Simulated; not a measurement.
# V chain started as a zigzag: one chain at several levels of theory

How many channels does the V chain started as a zigzag carry, and how sure is the answer?

Main program and level: unnamed code; DFT PBE, plane waves, PAW; relaxation of a chain's period, in the first sound run; inputs show where later runs differ.

## (1) The structure

The cell holds 2 atoms: 2 V. Its edges and angles: a = 9.000 Å, b = 7.500 Å, c = 5.133 Å, α = 90.0°, β = 90.0°, γ = 90.0°. Vacuum lies along a and b. The structure's axis is c.

## (2) Relaxation of atoms and period, level PBE, cutoff 420 eV

Band widths follow the bond lengths, so the chain is relaxed first. The atoms and the third cell vector are free; the box across stays fixed as vacuum. Moments are seeded so that a magnetic state can form if it lies lower. A Fermi-Dirac smearing is set since the result may be a metal. The pressure printed is a third of the stress's trace over the whole box, vacuum included; only the stress along the axis is relaxed.

input.yaml

```yaml
crystal:
  lattice:
    - [9.0, 0.0, 0.0]
    - [0.0, 7.5, 0.0]
    - [0.0, 0.0, 5.1334573049]
  atoms:
    - { symbol: V, position: [0.424180343, 0.5, 0.0], spin: 3.0 }
    - { symbol: V, position: [0.575819657, 0.5, 0.5], spin: 3.0 }
magnetization:
  spin_polarized: true
kpoints:
  mp_grid: { grid: [1, 1, 16] }
scf:
  occupations: { method: fermi_dirac, width: 0.05 }
hamiltonian:
  xc: pbe
relax:
  cell: { fix: [a, b, alpha, beta, gamma] }
  max_steps: 60
```

Command:

```console
> dft run input.yaml --threads 4 --pin off --max-ram 8192MiB --backend cpu --events-out ev --progress --plain --runs-dir out
```

Numbers of over 12 decimals in the logs are rounded to 6 here.

The log of the run:

```text
Engine: dft, aarch64-unknown-linux-gnu
Pseudopotentials: kind: paw
Pseudopotential: V, paw, valence charge 13, recommended cutoff 420 eV (normal), V.paw
Functional definition: PBE
  parameter kappa = 0.804
  parameter beta = 0.066725
  exchange = pbe_x(kappa = kappa, mu = beta*pi^2/3)
  correlation = pbe_c(beta = beta)
Crystal: 2 atoms, lattice volume = 346.508 Å³
Basis set: ecut = 420 eV, 6775 PW (Γ), exchange–correlation on 128×108×72 points (8 copies of the dense FFT grid, shifted against one another)
Bands: 20, of which v1, the nominal top of the filled ones, is band 13 counted from 1 (12 counted from 0)
Symmetry: 8 space group operations
Space group: Pmma (ITA 51), of the structure as read, at distance tolerance 7.0e-5 Å
Magnetic group: BNS 51.289 (UNI 387), of the structure as read, at distance tolerance 7.0e-5 Å
k-points: 9 of 16
Non-local potential: V, projectors of the file, l = 0: 3, l = 1: 2, l = 2: 3, l = 3: 1
PAW form: soft (Blöchl's): semilocal exchange-correlation on the pseudo side does not see the compensation charge
PAW one-centre angular grid: V, 590 points (default); XC on 64 Gauss nodes
Initial density: superposition of atomic densities (neutral atoms: chi_scale 0, normalization atom)
Starting moments: Σ|m| = 6 μB on 2 of 2 sites
Initial wavefunctions: pseudopotential atomic-orbital guess
Functional: x = pbe(κ = 0.804, μ = 0.219515), c = pbe(β = 0.066725)
SCF iter   1: F=—  HF=-5815.664598 eV  |F-HF|=—  |Δ(HF+E_count)|=         —  Δρ=2.11e-2 (↑2.11e-2 ↓6.35e-3)  dr2=3.79e0  dr2_m=2.98e-1  M=7.190 μB ∫|m|=7.191 μB  β_m=0.30  ethr=3.10e-3  ⟨swp⟩=6.2  Hψ=1698  notcnv=0
Mixer restart at iter 1: flushing history
preconditioner: auto → LDOS  [metal: Δε(μ)=0.019 eV  Ē_g=2.086 eV  σ=0.050 eV  W_gap=0.10  n_scr=34 (ndim 8)  ℏωp=6.3 eV  f_vac=0.610  D(μ)=8.53/eV (n_scr^D=56)]
spin=Collinear: LDOS preconditioning applied to the charge; magnetization (m = ρ↑ − ρ↓) channel mixes plain (no charge-response kernel on spin).
SCF iter   2: F=—  HF=-5815.903340 eV  |F-HF|=—  |Δ(HF+E_count)|=   2.39e-1  Δρ=1.34e-2 (↑1.34e-2 ↓3.96e-3)  dr2=1.57e0  dr2_m=1.30e-1  M=7.360 μB ∫|m|=7.360 μB  β_m=0.55  ethr=3.10e-3  ⟨swp⟩=2.4  Hψ=690  notcnv=0  defer=14
SCF iter   3: F=—  HF=-5816.672779 eV  |F-HF|=—  |Δ(HF+E_count)|=   7.69e-1  Δρ=2.96e-3 (↑2.96e-3 ↓1.84e-3)  dr2=2.59e-2  dr2_m=1.10e-2  M=7.800 μB ∫|m|=7.800 μB  β_m=0.73  ethr=3.10e-3  ⟨swp⟩=3.9  Hψ=917  notcnv=0  defer=15
SCF iter   4: F=—  HF=-5816.823998 eV  |F-HF|=—  |Δ(HF+E_count)|=         —  Δρ=9.36e-4 (↑9.36e-4 ↓6.18e-4)  dr2=2.45e-3  dr2_m=1.36e-3  M=7.983 μB ∫|m|=7.983 μB  β_m=0.73  ethr=9.97e-5  ⟨swp⟩=3.3  Hψ=818  notcnv=0  defer=19
Mixer restart at iter 4: flushing history
SCF iter   5: F=—  HF=-5816.831281 eV  |F-HF|=—  |Δ(HF+E_count)|=   7.28e-3  Δρ=7.17e-4 (↑7.17e-4 ↓4.31e-4)  dr2=1.01e-3  dr2_m=8.95e-4  M=8.053 μB ∫|m|=8.053 μB  β_m=0.86  ethr=9.44e-6  ⟨swp⟩=2.6  Hψ=641  notcnv=0  defer=21
SCF iter   6: F=—  HF=-5816.834507 eV  |F-HF|=—  |Δ(HF+E_count)|=   3.23e-3  Δρ=2.57e-4 (↑2.57e-4 ↓1.57e-4)  dr2=1.80e-4  dr2_m=9.21e-5  M=8.076 μB ∫|m|=8.077 μB  β_m=0.90  ethr=3.87e-6  ⟨swp⟩=2.7  Hψ=675  notcnv=0  defer=21
SCF iter   7: F=—  HF=-5816.835101 eV  |F-HF|=—  |Δ(HF+E_count)|=   5.94e-4  Δρ=7.60e-5 (↑7.60e-5 ↓2.06e-5)  dr2=1.81e-5  dr2_m=5.60e-6  M=8.097 μB ∫|m|=8.097 μB  β_m=0.94  ethr=6.91e-7  ⟨swp⟩=2.1  Hψ=618  notcnv=0  defer=21
SCF iter   8: F=—  HF=-5816.835107 eV  |F-HF|=—  |Δ(HF+E_count)|=   5.47e-6  Δρ=1.58e-5 (↑1.58e-5 ↓1.05e-5)  dr2=4.37e-7  dr2_m=3.47e-7  M=8.097 μB ∫|m|=8.097 μB  β_m=0.97  ethr=6.95e-8  ⟨swp⟩=2.3  Hψ=499  notcnv=0  defer=21
SCF iter   9: F=—  HF=-5816.835108 eV  |F-HF|=—  |Δ(HF+E_count)|=   1.44e-6  Δρ=1.12e-5 (↑1.12e-5 ↓2.72e-6)  dr2=4.21e-7  dr2_m=1.13e-7  M=8.098 μB ∫|m|=8.098 μB  β_m=0.94  ethr=1.68e-9  ⟨swp⟩=2.4  Hψ=602  notcnv=0  defer=21
SCF iter  10: F=—  HF=-5816.835108 eV  |F-HF|=—  |Δ(HF+E_count)|=   4.31e-8  Δρ=2.73e-6 (↑2.73e-6 ↓9.62e-7)  dr2=2.54e-8  dr2_m=6.39e-9  M=8.098 μB ∫|m|=8.098 μB  β_m=0.91  ethr=1.62e-9  ⟨swp⟩=2.5  Hψ=506  notcnv=0  defer=21
SCF iter  11: F=-5816.835108 eV  HF=-5816.835108 eV  |F-HF|=9.64e-10  |Δ(HF+E_count)|=   4.69e-9  Δρ=4.31e-7 (↑4.31e-7 ↓3.22e-7)  dr2=1.15e-9  dr2_m=1.77e-10  M=8.098 μB ∫|m|=8.098 μB  ethr=9.79e-11  ⟨swp⟩=1.7  Hψ=1077  notcnv=0
SCF 1 converged in 11 iterations: F = -5816.835108 eV  dr2 = 1.15e-9
  greatest PAW one-centre occupation: 0.999 electrons in one spin orbital (limit 2), on the V atom at site 1 (counted from 0), in its partial waves of l = 0
relax step   1: F+E_penalty+E_count = -5816.83510806 eV  Δ(F+E_penalty+E_count) = +0.000e0 eV  max|allowed force component| = 7.647e-1 eV/Å  Δτ_max = 0.0000 Å  P = -0.843 GPa  Ω = 346.508 Å³  fix = [a, b, alpha, beta, gamma]  reactions: a -0.577, b -0.212 GPa  (11 SCF iters, dr2 threshold 1.00e-7 eV, accepted)
Crystal: 2 atoms, lattice volume = 339.372 Å³
Basis set: ecut = 420 eV, 6635 PW (Γ), exchange–correlation on 128×108×72 points (8 copies of the dense FFT grid, shifted against one another)
Initial density: handed on by an earlier stage of this run
Starting moments: Σ|m| = 6 μB on 2 of 2 sites; this step starts from the density that it was given
Initial wavefunctions: those handed on with the density
iter 1 solved again at ethr=3.21e-4 eV; its pass at ethr=3.10e-3 eV (dr2=8.35e-2 eV) is discarded
SCF iter   1: F=—  HF=-5816.961162 eV  |F-HF|=—  |Δ(HF+E_count)|=         —  Δρ=5.73e-3 (↑5.73e-3 ↓4.72e-3)  dr2=8.45e-2  dr2_m=6.77e-2  M=8.074 μB ∫|m|=8.074 μB  β_m=0.30  ethr=3.21e-4  ⟨swp⟩=1.0  Hψ=2211  notcnv=0
preconditioner: auto → LDOS  [metal: Δε(μ)=0.010 eV  Ē_g=2.637 eV  σ=0.050 eV  W_gap=0.05  n_scr=34 (ndim 8)  ℏωp=6.4 eV  f_vac=0.663  D(μ)=5.18/eV (n_scr^D=32)]
spin=Collinear: LDOS preconditioning applied to the charge; magnetization (m = ρ↑ − ρ↓) channel mixes plain (no charge-response kernel on spin).
SCF iter   2: F=—  HF=-5816.987371 eV  |F-HF|=—  |Δ(HF+E_count)|=   2.62e-2  Δρ=4.13e-3 (↑4.13e-3 ↓3.02e-3)  dr2=2.88e-2  dr2_m=3.35e-2  M=8.095 μB ∫|m|=8.095 μB  β_m=0.56  ethr=3.21e-4  ⟨swp⟩=2.3  Hψ=487  notcnv=0
SCF iter   3: F=—  HF=-5817.023992 eV  |F-HF|=—  |Δ(HF+E_count)|=   3.66e-2  Δρ=8.41e-4 (↑8.41e-4 ↓4.66e-4)  dr2=1.29e-3  dr2_m=1.12e-3  M=8.121 μB ∫|m|=8.121 μB  β_m=0.67  ethr=1.11e-4  ⟨swp⟩=3.0  Hψ=721  notcnv=0
SCF iter   4: F=—  HF=-5817.026602 eV  |F-HF|=—  |Δ(HF+E_count)|=   2.61e-3  Δρ=2.09e-4 (↑2.09e-4 ↓1.11e-4)  dr2=8.05e-5  dr2_m=6.06e-5  M=8.125 μB ∫|m|=8.125 μB  β_m=0.76  ethr=4.98e-6  ⟨swp⟩=2.4  Hψ=674  notcnv=0
[...]
SCF iter   6: F=—  HF=-5817.085341 eV  |F-HF|=—  |Δ(HF+E_count)|=   8.71e-6  Δρ=1.58e-5 (↑1.58e-5 ↓3.83e-6)  dr2=5.59e-7  dr2_m=2.05e-7  M=8.123 μB ∫|m|=8.123 μB  β_m=0.73  ethr=5.22e-9  ⟨swp⟩=2.2  Hψ=594  notcnv=0
SCF iter   7: F=-5817.085341 eV  HF=-5817.085341 eV  |F-HF|=2.10e-8  |Δ(HF+E_count)|=   2.29e-7  Δρ=3.87e-6 (↑3.87e-6 ↓1.59e-6)  dr2=3.21e-8  dr2_m=1.38e-8  M=8.123 μB ∫|m|=8.123 μB  ethr=7.69e-10  ⟨swp⟩=2.1  Hψ=1196  notcnv=0
SCF 3 converged in 7 iterations: F = -5817.085341 eV  dr2 = 3.21e-8
relax step   3: F+E_penalty+E_count = -5817.08534081 eV  Δ(F+E_penalty+E_count) = -5.845e-2 eV  max|allowed force component| = 2.131e-1 eV/Å  Δτ_max = 0.0139 Å  P = -0.173 GPa  Ω = 326.518 Å³  energy of the carried Pulay correction = +6.043e-4 eV  fix = [a, b, alpha, beta, gamma]  reactions: a +0.033, b -0.200 GPa  (7 SCF iters, dr2 threshold 2.00e-7 eV, accepted)
[...]
relax step   4: F+E_penalty+E_count = -5817.12044225 eV  Δ(F+E_penalty+E_count) = -3.510e-2 eV  max|allowed force component| = 1.840e-1 eV/Å  Δτ_max = 0.0554 Å  P = -0.058 GPa  Ω = 314.626 Å³  energy of the carried Pulay correction = +9.811e-4 eV  fix = [a, b, alpha, beta, gamma]  reactions: a +0.022, b -0.205 GPa  (7 SCF iters, dr2 threshold 2.00e-7 eV, accepted)
[...]
relax step   5: F+E_penalty+E_count = -5817.13118458 eV  Δ(F+E_penalty+E_count) = -1.074e-2 eV  max|allowed force component| = 5.715e-2 eV/Å  Δτ_max = 0.0656 Å  P = -0.148 GPa  Ω = 307.956 Å³  energy of the carried Pulay correction = +1.199e-3 eV  fix = [a, b, alpha, beta, gamma]  reactions: a -0.136, b -0.211 GPa  (7 SCF iters, dr2 threshold 2.00e-7 eV, accepted)
[...]
relax step   6: F+E_penalty+E_count = -5817.13176701 eV  Δ(F+E_penalty+E_count) = -5.824e-4 eV  max|allowed force component| = 1.264e-3 eV/Å  Δτ_max = 0.0066 Å  P = -0.104 GPa  Ω = 307.368 Å³  energy of the carried Pulay correction = +1.218e-3 eV  fix = [a, b, alpha, beta, gamma]  reactions: a -0.096, b -0.210 GPa  (5 SCF iters, dr2 threshold 2.00e-7 eV, accepted)
Basis set: ecut = 420 eV, 5997 PW (Γ), exchange–correlation on 128×108×64 points (8 copies of the dense FFT grid, shifted against one another)
Initial wavefunctions: pseudopotential atomic-orbital guess (no wavefunctions were taken with the density)
iter 1 solved again at ethr=6.75e-7 eV; its pass at ethr=3.10e-3 eV (dr2=1.76e-4 eV) is discarded
SCF iter   1: F=—  HF=-5817.130279 eV  |F-HF|=—  |Δ(HF+E_count)|=         —  Δρ=5.48e-5 (↑5.21e-5 ↓5.48e-5)  dr2=6.43e-6  dr2_m=1.44e-6  M=8.115 μB ∫|m|=8.115 μB  β_m=0.65  ethr=6.75e-7  ⟨swp⟩=3.0  Hψ=2671  notcnv=0
preconditioner: auto → LDOS  [metal: Δε(μ)=0.073 eV  Ē_g=2.712 eV  σ=0.050 eV  W_gap=0.32  n_scr=8 (ndim 8)  ℏωp=6.7 eV  f_vac=0.652  D(μ)=3.17/eV (n_scr^D=8)]
spin=Collinear: LDOS preconditioning applied to the charge; magnetization (m = ρ↑ − ρ↓) channel mixes plain (no charge-response kernel on spin).
SCF iter   2: F=—  HF=-5817.130283 eV  |F-HF|=—  |Δ(HF+E_count)|=   3.63e-6  Δρ=3.30e-5 (↑3.30e-5 ↓2.04e-5)  dr2=5.40e-6  dr2_m=3.83e-7  M=8.116 μB ∫|m|=8.116 μB  β_m=0.58  ethr=2.47e-8  ⟨swp⟩=2.0  Hψ=586  notcnv=0
SCF iter   3: F=—  HF=-5817.130282 eV  |F-HF|=—  |Δ(HF+E_count)|=   8.64e-7  Δρ=9.49e-6 (↑8.66e-6 ↓9.49e-6)  dr2=1.69e-7  dr2_m=1.31e-7  M=8.116 μB ∫|m|=8.116 μB  β_m=0.59  ethr=2.08e-8  ⟨swp⟩=1.5  Hψ=438  notcnv=0
SCF iter   4: F=—  HF=-5817.130282 eV  |F-HF|=—  |Δ(HF+E_count)|=   2.40e-7  Δρ=4.48e-6 (↑3.36e-6 ↓4.48e-6)  dr2=4.72e-8  dr2_m=2.96e-8  M=8.116 μB ∫|m|=8.116 μB  β_m=0.79  ethr=6.49e-10  ⟨swp⟩=2.5  Hψ=655  notcnv=0
SCF iter   5: F=—  HF=-5817.130282 eV  |F-HF|=—  |Δ(HF+E_count)|=   1.39e-7  Δρ=9.81e-7 (↑9.81e-7 ↓3.41e-7)  dr2=2.73e-9  dr2_m=8.14e-10  M=8.116 μB ∫|m|=8.116 μB  β_m=0.77  ethr=1.82e-10  ⟨swp⟩=2.5  Hψ=551  notcnv=0
SCF iter   6: F=—  HF=-5817.130282 eV  |F-HF|=—  |Δ(HF+E_count)|=   3.02e-9  Δρ=2.07e-7 (↑2.07e-7 ↓1.43e-7)  dr2=1.12e-10  dr2_m=5.50e-11  M=8.116 μB ∫|m|=8.116 μB  β_m=0.86  ethr=1.05e-11  ⟨swp⟩=2.1  Hψ=538  notcnv=0
SCF iter   7: F=—  HF=-5817.130282 eV  |F-HF|=—  |Δ(HF+E_count)|=   2.56e-9  Δρ=1.18e-7 (↑1.18e-7 ↓3.40e-8)  dr2=6.41e-11  dr2_m=8.30e-12  M=8.116 μB ∫|m|=8.116 μB  β_m=0.74  ethr=1.00e-12  ⟨swp⟩=3.0  Hψ=650  notcnv=0
SCF iter   8: F=—  HF=-5817.130282 eV  |F-HF|=—  |Δ(HF+E_count)|=  4.37e-11  Δρ=2.29e-8 (↑2.29e-8 ↓8.23e-9)  dr2=1.08e-12  dr2_m=5.18e-13  M=8.116 μB ∫|m|=8.116 μB  β_m=0.85  ethr=1.00e-12  ⟨swp⟩=1.9  Hψ=421  notcnv=0
SCF iter   9: F=-5817.130282 eV  HF=-5817.130282 eV  |F-HF|=0.00e0  |Δ(HF+E_count)|=  3.27e-11  Δρ=8.95e-9 (↑8.95e-9 ↓2.40e-9)  dr2=4.34e-13  dr2_m=3.57e-14  M=8.116 μB ∫|m|=8.116 μB  ethr=1.00e-12  ⟨swp⟩=3.7  Hψ=1255  notcnv=0
SCF 7 converged in 9 iterations: F = -5817.130282 eV  dr2 = 4.34e-13
relax step   7: F+E_penalty+E_count = -5817.13028240 eV  Δ(F+E_penalty+E_count) = +1.485e-3 eV  max|allowed force component| = 1.615e-3 eV/Å  Δτ_max = 0.0000 Å  P = -0.103 GPa  Ω = 307.368 Å³  fix = [a, b, alpha, beta, gamma]  reactions: a -0.094, b -0.209 GPa  stress off target by 4.39e-3 GPa on what of the cell is left free  SCF on the basis re-selected at this cell (its energy is not comparable with the rows above)  (9 SCF iters)
basis re-selected at this cell: Δ(F+E_penalty+E_count) = +1.485e-3 eV, ΔP = +0.001 GPa vs the last step (what re-selecting the basis moved, of the pressure what is left beyond the Pulay correction that the steps carried, after the strain that the cell walked since its last selection, with what the two solves' SCF thresholds leave and, on support functions, any second-order correction that the steps lacked; it is no measure of the basis error at this ecutwfc). The dense FFT grid was sized anew with the basis: this SCF ran on 64×54×32 points, the steps before it on 64×54×36, so part of this shift can come from that change (see relax.cell in the input reference). [rest of the remark cut]
SCF converged after 9 iterations
Magnetization: 8.1158 μB (17.0579 up, 8.9421 down)
Absolute magnetization: 8.1159 μB (∫|ρ↑−ρ↓|, with the PAW one-centre terms)
Spin contamination: 0.0077 ħ² per cell (⟨S²⟩ above its minimum at these occupations)
Per-site moments (μB) at R_I (Å): [(3.010871, 1.077033), (3.010871, 1.077033)]
Free energy (F): -5817.130282 eV
Harris-Foulkes:  -5817.130282 eV  (|F-HF|=0.00e0)
Internal energy: -5817.102382 eV  (E = F + TS)
E sigma→0 (E₀):  -5817.116332 eV
Entropy (-TS):   -0.027900 eV (-13.950 meV/atom)
Fermi energy:    -1.284741 eV
--- Per-component energies (eV) ---
  E_band       = -748.831450
  E_kinetic    = 662.980634
  E_local      = -6146.752673  (includes V_loc(G=0)·N_el)
  E_nonlocal   = -71.461384
  E_hartree    = 2768.174187
  E_xc         = -251.180938
  E_vxc        = -317.573060  (∫ρ·V_xc dr)
  E_paw        = -2236.746579  (= ΣΔE_a)
  E_vpaw       = -412.373826  (= ΣTr[D̂ρ^β])
  E_aug_tail   = 0.000547  (compensation charges beyond the density's cutoff)
  E_ewald      = -542.116177
  E_smearing   = -0.027900  (= −TS)
  E_closure    = -0.000000  (closes the sum)
  Σ components = -5817.130282   (vs F -5817.130282, Δ=0.00e0)
--- Forces (eV/Å), atoms counted from 1 ---
  atom   1  V     -0.00161511     0.00000000     0.00000000
  atom   2  V      0.00161511     0.00000000     0.00000000
  max |Σ_I F_I| component: 0.00e0 eV/Å
--- Stress (GPa, compression-positive) ---
       -0.094324       0.000000       0.000000
        0.000000      -0.209290       0.000000
        0.000000       0.000000      -0.004390
  P = ⅓ Tr σ = -0.1027 GPa (-1.027 kbar)
--- Relaxed structure (6 steps of the walk, 6 accepted, 1 SCFs on fresh bases) ---
  F+E_penalty+E_count = -5817.13028240 eV   max|allowed force component| = 1.615e-3 eV/Å   (the final SCF, on the basis selected at the relaxed cell)
  cell:  # Å, volume = 307.3681 Å³
    - [9.0, 0.0, 0.0]
    - [0.0, 7.5, 0.0]
    - [0.0, 0.0, 4.553602]
  atoms:
    - { symbol: V, position: [0.428996, 0.5, 0.0] }
    - { symbol: V, position: [0.571004, 0.5, 0.5] }
```

Run time: 16 s. Hardware: 4 threads of Arm Neoverse V1, shared host; peak memory 0.64 GiB.

Step by step:

```
step  energy less that of the first step (eV)  largest force component (eV/Å)  pressure (GPa)  volume (Å³)
   1                                   0.0000                          0.7647           -0.84       346.51
   2                                  -0.1918                          0.0794           -0.47       339.37
   3                                  -0.2502                          0.2131           -0.17       326.52
   4                                  -0.2853                          0.1840           -0.06       314.63
   5                                  -0.2961                          0.0572           -0.15       307.96
   6                                  -0.2967                          0.0013           -0.10       307.37
  7*                                  -0.2952                          0.0016           -0.10       307.37
```

Relaxation steps marked * repeat the geometry before them on a plane-wave basis chosen anew for their cell, so energy and pressure can jump there.

Forces are held to the 8 operations that the run works with; a distortion that breaks them can't arise in this run.

```
cell as run  before  after   change
      c (Å)   5.133  4.554  -11.3 %
```

The atoms that moved most (Å, along periodic axes as changes of fractional coordinates times the final cell, across vacuum about the mean position):

```
atom      dx     dy     dz  length
  V1   0.043  0.000  0.000   0.043
  V2  -0.043  0.000  0.000   0.043
```

The relaxed structure:

```xyz
2
Lattice="9.0000 0.0000 0.0000 0.0000 7.5000 0.0000 0.0000 0.0000 4.5536" Properties=species:S:1:pos:R:3
V     3.8610    3.7500    0.0000
V     5.1390    3.7500    2.2768
```

This step gave:

| Item | Value |
| --- | --- |
| energy at zero smearing | -5817.1163 eV |
| total moment | 8.116 μB |
| absolute moment | 8.116 μB |
| cell length along the wire | 4.554 Å |

Site moment by atom:

```csv
atom,site moment (μB)
V1,3.01
V2,3.01
```

The cell's length comes to 4.554 Å with an absolute moment of 8.12 μB a cell.

(Part 1 of 4 ends here.)

[Logs are printed without paths, hosts, clocks, repeated set-up lines and the standing remarks that a program may print on its own settings, such as how far it seeks lower states.]

[Hosts, paths, dates, database ids (printed as entryN), source tags and the programs' standing remarks are cut or masked in the printed files.]
